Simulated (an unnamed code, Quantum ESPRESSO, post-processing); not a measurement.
# The work function of Pt(111), 5 layers, level by level, part 5 of 6

Aim: the work function of each face of Pt(111), 5 layers, and how it moves with functional, pseudopotentials and boundary condition.

Quantum ESPRESSO 7.5; plane-wave DFT, PBE, GBRV ultrasoft pseudopotentials; geometry and cross-check by the unnamed code with PAW datasets.

So far. Step 10 (Electrostatic potential): The upper face goes from 5.738 eV (PBE, GBRV) to 5.571 eV, a change of -0.168 eV. Step 12 (Potential by pp.x): The upper face goes from 5.738 eV (PBE, GBRV) to 5.864 eV, a change of +0.126 eV.

## Step 13: SCF with pw.x: PBE, SSSP efficiency

Level of this step: plane-wave DFT, PBE, SSSP efficiency pseudopotentials (Quantum ESPRESSO 7.5).

sssp-pbe.in

```
&control
  prefix = 'sssp-pbe'
  outdir = './out'
  pseudo_dir = './pseudo'
  calculation = 'scf'
  tprnfor = .true.
/
&system
  ibrav = 0
  nat = 5
  ntyp = 1
  ecutwfc = 45
  ecutrho = 360
  occupations = 'smearing'
  smearing = 'mv'
  degauss = 0.02
/
&electrons
  conv_thr = 1e-07
  mixing_beta = 0.4
  electron_maxstep = 120
  mixing_mode = 'local-TF'
/
ATOMIC_SPECIES
  Pt  195.0840  pt_pbe_v1.4.uspp.F.UPF
CELL_PARAMETERS angstrom
  2.77185858225975 0.00000000002887 0.00000000000000
  1.38592929110487 2.40049994794929 0.00000000000000
  0.00000000000000 0.00000000000000 25.05285222090000
ATOMIC_POSITIONS crystal
  Pt  0.666666666667 0.666666666667 0.314092404778
  Pt  0.000000000000 -0.000000000000 0.407658764096
  Pt  0.333333333333 0.333333333333 0.500000000000
  Pt  0.666666666667 0.666666666667 0.592341264546
  Pt  -0.000000000000 0.000000000000 0.685907670276
K_POINTS automatic
  12 12 1 0 0 0
```

Launch:

```console
OMP_NUM_THREADS=1 mpirun -n 4 pw.x -nk 4 -in sssp-pbe.in > sssp-pbe.out
```

Log:

```text
[banner, memory and clock lines left out]
Program PWSCF v.7.5 starts
[citation notice left out]

[...]
Message from routine setup:
[...]
bravais-lattice index     =            0
     lattice parameter (alat)  =       5.2381  a.u.
     unit-cell volume          =    1124.9327 (a.u.)^3
     number of atoms/cell      =            5
     number of atomic types    =            1
     number of electrons       =        80.00
     number of Kohn-Sham states=           48
     kinetic-energy cutoff     =      45.0000  Ry
     charge density cutoff     =     360.0000  Ry
     scf convergence threshold =      1.0E-07
     mixing beta               =       0.4000
     number of iterations used =            8  local-TF  mixing
     Exchange-correlation=  SLA  PW   PBX  PBC
                           (   1   4   3   4   0   0   0)

[...]
PseudoPot. # 1 for Pt read from file:
     ./pseudo/pt_pbe_v1.4.uspp.F.UPF
     Pseudo is Ultrasoft + core correction, Zval = 16.0
     Generated by new atomic code, or converted to UPF format
     Using radial grid of  985 points,  6 beta functions with:
                l(1) =   0
                l(2) =   0
                l(3) =   1
                l(4) =   1
                l(5) =   2
                l(6) =   2
     Q(r) pseudized with  8 coefficients,  rinner =    1.300   1.300   1.300
                                                       1.300   1.300

     atomic species   valence    mass     pseudopotential
     Pt               16.00   195.08400     Pt( 1.00)

     12 Sym. Ops., with inversion, found ( 6 have fractional translation)

[...]
number of k points=    19  Marzari-Vanderbilt smearing, width (Ry)=  0.0200
[...]
Dense  grid:   129693 G-vectors     FFT dimensions: (  36,  36, 288)

     Smooth grid:    45959 G-vectors     FFT dimensions: (  24,  24, 216)

     Check: negative core charge=   -0.000001

     Initial potential from superposition of free atoms

     starting charge      77.4999, renormalised to      80.0000

     negative rho (up, down):  9.499E-01 0.000E+00
     Starting wfcs are   60 randomized atomic wfcs

     Self-consistent Calculation

     iteration #  1     ecut=    45.00 Ry     beta= 0.40
     Davidson diagonalization with overlap
     ethr =  1.00E-02,  avg # of iterations =  5.1

     negative rho (up, down):  8.855E-01 0.000E+00

     total energy              =   -1053.55684744 Ry
     estimated scf accuracy    <      11.68297194 Ry

     iteration #  2     ecut=    45.00 Ry     beta= 0.40
[...]
negative rho (up, down):  8.614E-01 0.000E+00

[...]
total energy              =   -1053.30330922 Ry
     estimated scf accuracy    <       1.81877108 Ry

     iteration #  3     ecut=    45.00 Ry     beta= 0.40
[...]
negative rho (up, down):  8.593E-01 0.000E+00

[...]
total energy              =   -1053.35486037 Ry
     estimated scf accuracy    <       0.20356699 Ry

     iteration #  4     ecut=    45.00 Ry     beta= 0.40
[...]
negative rho (up, down):  8.663E-01 0.000E+00

[...]
total energy              =   -1053.39100229 Ry
     estimated scf accuracy    <       0.00501233 Ry

     iteration #  5     ecut=    45.00 Ry     beta= 0.40
[...]
negative rho (up, down):  8.814E-01 0.000E+00

[...]
total energy              =   -1053.39102803 Ry
     estimated scf accuracy    <       0.00217392 Ry

     iteration #  6     ecut=    45.00 Ry     beta= 0.40
[...]
negative rho (up, down):  8.827E-01 0.000E+00

[...]
total energy              =   -1053.39118500 Ry
     estimated scf accuracy    <       0.00015408 Ry

[...]
iteration # 11     ecut=    45.00 Ry     beta= 0.40
[...]
negative rho (up, down):  8.821E-01 0.000E+00

[...]
total energy              =   -1053.39130537 Ry
     estimated scf accuracy    <       0.00000478 Ry

     iteration # 12     ecut=    45.00 Ry     beta= 0.40
[...]
negative rho (up, down):  8.821E-01 0.000E+00

[...]
total energy              =   -1053.39130580 Ry
     estimated scf accuracy    <       0.00000048 Ry

     iteration # 13     ecut=    45.00 Ry     beta= 0.40
[...]
negative rho (up, down):  8.820E-01 0.000E+00

[...]
total energy              =   -1053.39130579 Ry
     estimated scf accuracy    <       0.00000031 Ry

     iteration # 14     ecut=    45.00 Ry     beta= 0.40
[...]
negative rho (up, down):  8.819E-01 0.000E+00

[...]
End of self-consistent calculation

          k = 0.0000 0.0000 0.0000 (  5825 PWs)   bands (ev):

   -45.8911 -45.6890 -45.6306 -45.6306 -45.5873 -45.5265 -45.5265 -45.5227
   -45.5227 -45.0997 -45.0997 -45.0996 -45.0996 -44.9663 -44.9658  -2.6176
    -1.6272  -0.6322   0.0230   0.0498   3.0333   3.1518   3.3816   3.3816
     3.5288   3.5288   3.6055   3.6409   3.6409   4.0837   4.0837   4.0941
     4.0941   4.6185   5.4247   5.4247   5.6816   5.6816   6.1601   6.1601
     6.7309   6.7309   6.8190   6.9770   6.9770   7.4605  11.9748  12.4458

          k =-0.0000 0.0962 0.0000 (  5799 PWs)   bands (ev):

   -45.8847 -45.6953 -45.6452 -45.6370 -45.5919 -45.5482 -45.5459 -45.5326
   -45.5284 -45.1238 -45.1237 -45.1056 -45.1055 -44.9637 -44.9633  -2.3713
    -1.3859  -0.3881   0.2556   0.2949   2.9347   2.9982   3.2323   3.4540
     3.5330   3.5616   3.6326   3.6690   3.8224   3.9459   4.0250   4.2427
     4.2701   4.2964   5.2467   5.2869   5.6875   5.6933   5.8938   6.0942
     6.1511   6.6344   6.7265   6.9858   7.7924   8.6182  12.1425  12.6318

[...]
the Fermi energy is     7.0022 ev

!    total energy              =   -1053.39130586 Ry
     estimated scf accuracy    <       0.00000001 Ry
     smearing contrib. (-TS)   =      -0.00157855 Ry
     internal energy E=F+TS    =   -1053.38972731 Ry

     The total energy is F=E-TS. E is the sum of the following terms:
     one-electron contribution =   -7959.53719505 Ry
     hartree contribution      =    4007.74330205 Ry
     xc contribution           =    -284.31299730 Ry
     ewald contribution        =    3182.71716299 Ry

     convergence has been achieved in  14 iterations

     negative rho (up, down):  8.819E-01 0.000E+00

     Forces acting on atoms (cartesian axes, Ry/au):

     atom    1 type  1   force =     0.00000000    0.00000000    0.00192528
     atom    2 type  1   force =     0.00000000   -0.00000000    0.00073268
     atom    3 type  1   force =     0.00000000    0.00000000    0.00000000
     atom    4 type  1   force =     0.00000000    0.00000000   -0.00073268
     atom    5 type  1   force =    -0.00000000   -0.00000000   -0.00192528

     Total force =     0.002913     Total SCF correction =     0.000339
     SCF correction compared to forces is large: reduce conv_thr to get better values

[...]
```

Numbers from this step:

* free energy: -14332.1188 eV
* Fermi energy: 7.002 eV

## Step 14: Electrostatic potential

sssp-pbe.pot.in

```
&inputpp
  prefix = 'sssp-pbe'
  outdir = './out'
  filplot = 'sssp-pbe.pot.dat'
  plot_num = 11
/
```

Launch:

```console
OMP_NUM_THREADS=1 mpirun -n 4 pp.x -in sssp-pbe.pot.in > sssp-pbe.pot.out
```

Numbers from this step:

```
work function of the upper face                                       : 5.740 eV
slope of the potential above                                          : 1.20e-4 eV/Å
upper vacuum line continued to the top atoms, over the Fermi level    : 5.739 eV
work function of the lower face                                       : 5.740 eV
slope of the potential below                                          : -1.43e-4 eV/Å
lower vacuum line continued to the bottom atoms, over the Fermi level : 5.739 eV
```

The upper face goes from 5.738 eV (PBE, GBRV) to 5.740 eV, a change of +0.002 eV; the files are those of the first run, so only the cutoffs change.

## Step 15: All levels side by side

All levels:

```csv
level,upper face (eV),lower face (eV),dipole (e Å),CPU time (s)
"QE PBE GBRV, periodic",5.738,5.738,-,-
"QE PBE GBRV, ESM bc1",5.738,5.737,-,-
"QE RPBE GBRV ultrasoft, periodic",5.571,5.57,-,-
"QE Wu-Cohen GBRV ultrasoft, periodic",5.864,5.864,-,-
"QE PBE SSSP efficiency, periodic",5.74,5.74,-,-
"unnamed-code PBE PAW, sawtooth (time of the whole relaxation)",5.729,5.729,-1.19e-5,48.87
```

The times are CPU seconds on a shared host.

## Step 16: SCF with pw.x, with ecutwfc = 26 and ecutrho = 130

A sensitivity test on the input.

Level of this step: plane-wave DFT, PBE, GBRV ultrasoft pseudopotentials (Quantum ESPRESSO 7.5).

esm.w0.in

```
&control
  prefix = 'esm.w0'
  outdir = './out'
  pseudo_dir = './pseudo'
  calculation = 'scf'
  tprnfor = .true.
/
&system
  ibrav = 0
  nat = 5
  ntyp = 1
  ecutwfc = 26
  ecutrho = 130
  occupations = 'smearing'
  smearing = 'mv'
  degauss = 0.02
  assume_isolated = 'esm'
  esm_bc = 'bc1'
/
&electrons
  conv_thr = 1e-07
  mixing_beta = 0.4
  electron_maxstep = 120
  mixing_mode = 'local-TF'
/
ATOMIC_SPECIES
  Pt  195.0840  pt_pbe_v1.4.uspp.F.UPF
CELL_PARAMETERS angstrom
  2.77185858225975 0.00000000002887 0.00000000000000
  1.38592929110487 2.40049994794929 0.00000000000000
  0.00000000000000 0.00000000000000 25.05285222090000
ATOMIC_POSITIONS crystal
  Pt  0.666666666667 0.666666666667 -0.185907632749
  Pt  0.000000000000 -0.000000000000 -0.092341273431
  Pt  0.333333333333 0.333333333333 -0.000000037527
  Pt  0.666666666667 0.666666666667 0.092341227019
  Pt  -0.000000000000 0.000000000000 0.185907632749
K_POINTS automatic
  12 12 1 0 0 0
```

Launch:

```console
OMP_NUM_THREADS=1 mpirun -n 4 pw.x -nk 4 -in esm.w0.in > esm.w0.out
```

Log:

```text
[banner, memory and clock lines left out]
Program PWSCF v.7.5 starts
[citation notice left out]

[...]
Message from routine setup:
[...]
bravais-lattice index     =            0
     lattice parameter (alat)  =       5.2381  a.u.
     unit-cell volume          =    1124.9327 (a.u.)^3
     number of atoms/cell      =            5
     number of atomic types    =            1
     number of electrons       =        80.00
     number of Kohn-Sham states=           48
     kinetic-energy cutoff     =      26.0000  Ry
     charge density cutoff     =     130.0000  Ry
     scf convergence threshold =      1.0E-07
     mixing beta               =       0.4000
     number of iterations used =            8  local-TF  mixing
     Exchange-correlation=  SLA  PW   PBX  PBC
                           (   1   4   3   4   0   0   0)

     Effective Screening Medium Method
     Boundary Conditions: Vacuum-Slab-Vacuum
     total charge in unit cell        =   0.0000
     grid points for fit at edges     =        4

[...]
PseudoPot. # 1 for Pt read from file:
     ./pseudo/pt_pbe_v1.4.uspp.F.UPF
     Pseudo is Ultrasoft + core correction, Zval = 16.0
     Generated by new atomic code, or converted to UPF format
     Using radial grid of  985 points,  6 beta functions with:
                l(1) =   0
                l(2) =   0
                l(3) =   1
                l(4) =   1
                l(5) =   2
                l(6) =   2
     Q(r) pseudized with  8 coefficients,  rinner =    1.300   1.300   1.300
                                                       1.300   1.300

     atomic species   valence    mass     pseudopotential
     Pt               16.00   195.08400     Pt( 1.00)

     12 Sym. Ops., with inversion, found ( 6 have fractional translation)

[...]
number of k points=    19  Marzari-Vanderbilt smearing, width (Ry)=  0.0200
[...]
Dense  grid:    28335 G-vectors     FFT dimensions: (  24,  24, 180)

     Smooth grid:    20259 G-vectors     FFT dimensions: (  18,  18, 160)

     Initial potential from superposition of free atoms

     starting charge      77.4999, renormalised to      80.0000

     negative rho (up, down):  9.157E-01 0.000E+00
     Starting wfcs are   60 randomized atomic wfcs

     Self-consistent Calculation

     iteration #  1     ecut=    26.00 Ry     beta= 0.40
     Davidson diagonalization with overlap
     ethr =  1.00E-02,  avg # of iterations =  7.4

     negative rho (up, down):  8.873E-01 0.000E+00

     total energy              =   -1053.55540013 Ry
     estimated scf accuracy    <       7.70508090 Ry

     iteration #  2     ecut=    26.00 Ry     beta= 0.40
[...]
negative rho (up, down):  8.685E-01 0.000E+00

[...]
total energy              =   -1052.90635220 Ry
     estimated scf accuracy    <       2.45284667 Ry

     iteration #  3     ecut=    26.00 Ry     beta= 0.40
[...]
negative rho (up, down):  8.892E-01 0.000E+00

[...]
total energy              =   -1053.01176871 Ry
     estimated scf accuracy    <       0.25780401 Ry

     iteration #  4     ecut=    26.00 Ry     beta= 0.40
[...]
c_bands:  2 eigenvalues not converged
[...]
negative rho (up, down):  9.008E-01 0.000E+00

[...]
total energy              =   -1053.20124351 Ry
     estimated scf accuracy    <       0.05607873 Ry

     iteration #  5     ecut=    26.00 Ry     beta= 0.40
[...]
negative rho (up, down):  9.100E-01 0.000E+00

[...]
total energy              =   -1053.21095852 Ry
     estimated scf accuracy    <       0.01703553 Ry

     iteration #  6     ecut=    26.00 Ry     beta= 0.40
[...]
negative rho (up, down):  9.195E-01 0.000E+00

[...]
total energy              =   -1053.21107977 Ry
     estimated scf accuracy    <       0.01227605 Ry

[...]
iteration # 17     ecut=    26.00 Ry     beta= 0.40
[...]
negative rho (up, down):  8.650E-01 0.000E+00

[...]
total energy              =   -1053.23468006 Ry
     estimated scf accuracy    <       0.00000734 Ry

     iteration # 18     ecut=    26.00 Ry     beta= 0.40
[...]
negative rho (up, down):  8.649E-01 0.000E+00

[...]
total energy              =   -1053.23472811 Ry
     estimated scf accuracy    <       0.00000032 Ry

     iteration # 19     ecut=    26.00 Ry     beta= 0.40
[...]
negative rho (up, down):  8.649E-01 0.000E+00

[...]
total energy              =   -1053.23475831 Ry
     estimated scf accuracy    <       0.00000054 Ry

     iteration # 20     ecut=    26.00 Ry     beta= 0.40
[...]
negative rho (up, down):  8.649E-01 0.000E+00

[...]
End of self-consistent calculation

          k = 0.0000 0.0000 0.0000 (  2555 PWs)   bands (ev):

   -58.7309 -58.5220 -58.4647 -58.4647 -58.4204 -58.3602 -58.3602 -58.3580
   -58.3580 -57.9396 -57.9396 -57.9370 -57.9370 -57.8033 -57.7982 -15.4029
   -14.4120 -13.4136 -12.7535 -12.7279  -9.7283  -9.6023  -9.3716  -9.3716
    -9.2401  -9.2401  -9.1638  -9.1181  -9.1181  -8.6780  -8.6780  -8.6724
    -8.6724  -8.1548  -7.3348  -7.3348  -7.0639  -7.0639  -6.5988  -6.5988
    -6.0276  -6.0276  -5.9531  -5.7849  -5.7849  -5.3159  -0.6951  -0.2384

          k =-0.0000 0.0962 0.0000 (  2527 PWs)   bands (ev):

   -58.7237 -58.5289 -58.4777 -58.4708 -58.4264 -58.3794 -58.3780 -58.3644
   -58.3620 -57.9604 -57.9589 -57.9430 -57.9427 -57.8003 -57.7987 -15.1566
   -14.1708 -13.1695 -12.5213 -12.4816  -9.8295  -9.7575  -9.5238  -9.3108
    -9.2249  -9.1978  -9.1241  -9.0895  -8.9341  -8.8113  -8.7324  -8.5168
    -8.4895  -8.4696  -7.5067  -7.4583  -7.0672  -7.0635  -6.8700  -6.6649
    -6.6012  -6.1268  -6.0280  -5.7746  -4.9744  -4.1548  -0.5300  -0.0527

[...]
the Fermi energy is    -5.7621 ev

!    total energy              =   -1053.23479092 Ry
     estimated scf accuracy    <       0.00000003 Ry
     smearing contrib. (-TS)   =      -0.00167399 Ry
     internal energy E=F+TS    =   -1053.23311692 Ry

     The total energy is F=E-TS. E is the sum of the following terms:
     one-electron contribution =   24346.46179320 Ry
     hartree contribution      =  -12182.91389892 Ry
     xc contribution           =    -284.19605770 Ry
     ewald contribution        =  -12932.58495351 Ry

     convergence has been achieved in  20 iterations

     negative rho (up, down):  8.649E-01 0.000E+00

     Forces acting on atoms (cartesian axes, Ry/au):

     atom    1 type  1   force =    -0.00000000   -0.00000000    0.00186908
     atom    2 type  1   force =     0.00000000   -0.00000000    0.00083730
     atom    3 type  1   force =     0.00000000    0.00000000    0.00000000
     atom    4 type  1   force =     0.00000000    0.00000000   -0.00083730
     atom    5 type  1   force =    -0.00000000    0.00000000   -0.00186908

     Total force =     0.002896     Total SCF correction =     0.000669
     SCF correction compared to forces is large: reduce conv_thr to get better values

[...]
```

The changed values were drawn from a wide range, not chosen for quality; the comparison shows what they did here together.

Beside the run it was changed from:

```csv
quantity,this run,unchanged run,difference
"vacuum line at the upper end of the cell, over the Fermi level (eV)",5.763,5.738,0.024
"vacuum line at the lower end of the cell, over the Fermi level (eV)",5.762,5.737,0.024
free energy (eV),-14329.99,-14332.04,2.1
SCF iterations,20,22,
```

The free energy moves by +4.1e+02 meV an atom.

Levels move by up to 24 meV, a modest change.

(Continued in part 6 of 6.)

[Logs are printed without paths, hosts, clocks, repeated set-up lines and the standing remarks that a program may print on its own settings, such as how far it seeks lower states.]

[Hosts, paths, dates, database ids (printed as entryN), source tags and the programs' standing remarks are cut or masked in the printed files.]

[Maps of the electrostatic potential energy from the unnamed code leave out the sawtooth potential of an applied field or a dipole correction, so their vacuum need not be flat; planar profiles and work functions include it.]
